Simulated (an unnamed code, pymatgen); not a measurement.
# Simulating diffraction from ZrOs₅

Wanted: positions, intensities and indices of the lines of ZrOs5. A made-up structure: cell and coordinates come from a PBE relaxation of a made-up starting structure.

Library: pymatgen 2026.9.24; kinematic powder neutron diffraction, constant wavelength, bound coherent scattering lengths of natural elements, Lorentz factor 1/(sin² θ cos θ), nuclear scattering alone.

## Run 1: neutrons of λ = 1 Å

sample.cif:

```cif
data_sample
_cell_length_a 7.28414
_cell_length_b 7.28414
_cell_length_c 7.28414
_cell_angle_alpha 90.0000
_cell_angle_beta 90.0000
_cell_angle_gamma 90.0000
_space_group_name_H-M_alt 'P 1'
_space_group_IT_number 1
loop_
_space_group_symop_operation_xyz
  'x,y,z'
loop_
_atom_site_label
_atom_site_type_symbol
_atom_site_fract_x
_atom_site_fract_y
_atom_site_fract_z
_atom_site_occupancy
  Os1 Os 0.87585 0.37585 0.87585 1
  Os2 Os 0.37585 0.12415 0.12415 1
  Os3 Os 0.12415 0.37585 0.12415 1
  Os4 Os 0.62415 0.12415 0.87585 1
  Os5 Os 0.250000 0.250000 0.750000 1
  Os6 Os 0.87585 0.87585 0.37585 1
  Os7 Os 0.37585 0.62415 0.62415 1
  Os8 Os 0.12415 0.87585 0.62415 1
  Os9 Os 0.62415 0.62415 0.37585 1
  Os10 Os 0.250000 0.750000 0.250000 1
  Os11 Os 0.37585 0.37585 0.37585 1
  Os12 Os 0.87585 0.12415 0.62415 1
  Os13 Os 0.62415 0.37585 0.62415 1
  Os14 Os 0.12415 0.12415 0.37585 1
  Os15 Os 0.750000 0.250000 0.250000 1
  Os16 Os 0.37585 0.87585 0.87585 1
  Os17 Os 0.87585 0.62415 0.12415 1
  Os18 Os 0.62415 0.87585 0.12415 1
  Os19 Os 0.12415 0.62415 0.87585 1
  Os20 Os 0.750000 0.750000 0.750000 1
  Zr1 Zr 0.000000 0.000000 0.000000 1
  Zr2 Zr 0.000000 0.500000 0.500000 1
  Zr3 Zr 0.500000 0.000000 0.500000 1
  Zr4 Zr 0.500000 0.500000 0.000000 1
```

File run.py:

```python
from pymatgen.analysis.diffraction.neutron import NDCalculator
from pymatgen.core import Structure

s = Structure.from_file("sample.cif")
print(s.composition.formula, "|", len(s), "sites | density %.3f g/cm^3" % s.density)
calc = NDCalculator(wavelength=1, debye_waller_factors={"Os": 1.1, "Zr": 1.39})
pat = calc.get_pattern(s, two_theta_range=(0, 70))
print("two_theta,d_spacing,intensity,reflections")
for tt, d, i, hkls in zip(pat.x, pat.d_hkls, pat.y, pat.hkls):
    if i < 1:
        continue
    print(f"{tt:.3f},{d:.4f},{i:.2f}," + " ".join("(" + " ".join(map(str, h["hkl"])) + ")x%d" % h["multiplicity"] for h in hkls))
```

```console
$ python run.py
```

```text
Zr4 Os20 | 24 sites | density 17.914 g/cm^3
two_theta,d_spacing,intensity,reflections
13.656,4.2055,9.60,(1 1 1)x8
22.390,2.5753,19.21,(2 2 0)x12
26.319,2.1963,100.00,(3 1 1)x24
27.512,2.1028,48.22,(2 2 2)x8
31.873,1.8210,8.97,(4 0 0)x6
34.820,1.6711,3.91,(3 3 1)x24
39.300,1.4869,11.12,(4 2 2)x24
41.792,1.4018,47.64,(5 1 1)x24 (3 3 3)x8
45.697,1.2877,45.86,(4 4 0)x12
47.919,1.2312,4.07,(5 3 1)x48
51.460,1.1517,5.79,(6 2 0)x24
53.502,1.1108,19.77,(5 3 3)x24
54.171,1.0981,30.90,(6 2 2)x24
56.793,1.0514,3.20,(4 4 4)x8
58.708,1.0200,2.58,(5 5 1)x24 (7 1 1)x24
61.817,0.9734,7.28,(6 4 2)x48
63.640,0.9483,38.38,(7 3 1)x48 (5 5 3)x24
66.616,0.9105,8.98,(8 0 0)x6
```

It took 1.7 s on 4 threads of AMD EPYC 7B13 (Zen 3), on a shared host, peak memory 0.16 GiB.

18 lines are printed; the strongest is 311 at 26.32° (d = 2.196 Å).

**Reading.** The cell of run 1 is cubic, F-43m. All indices obey h, k, l all odd or all even, so the lattice is face-centred (F). The space group sets no further condition on zones or rows. Absences alone leave F23, Fm-3, F432, F-43m and Fm-3m; intensities must choose among them. The listed lines don't settle it: they also obey conditions that the true group lacks (for one, 0kl: k+l=4n), since the lines that break them are weak, overlapped or out of range. Groups such as Fd-3, Fd-3m and F4_132, each with conditions of its own, can't be excluded from this list.

[Logs are printed without paths, hosts, clocks, repeated set-up lines and the standing remarks that a program may print on its own settings, such as how far it seeks lower states.]

[A formula made up here can match a known compound.]
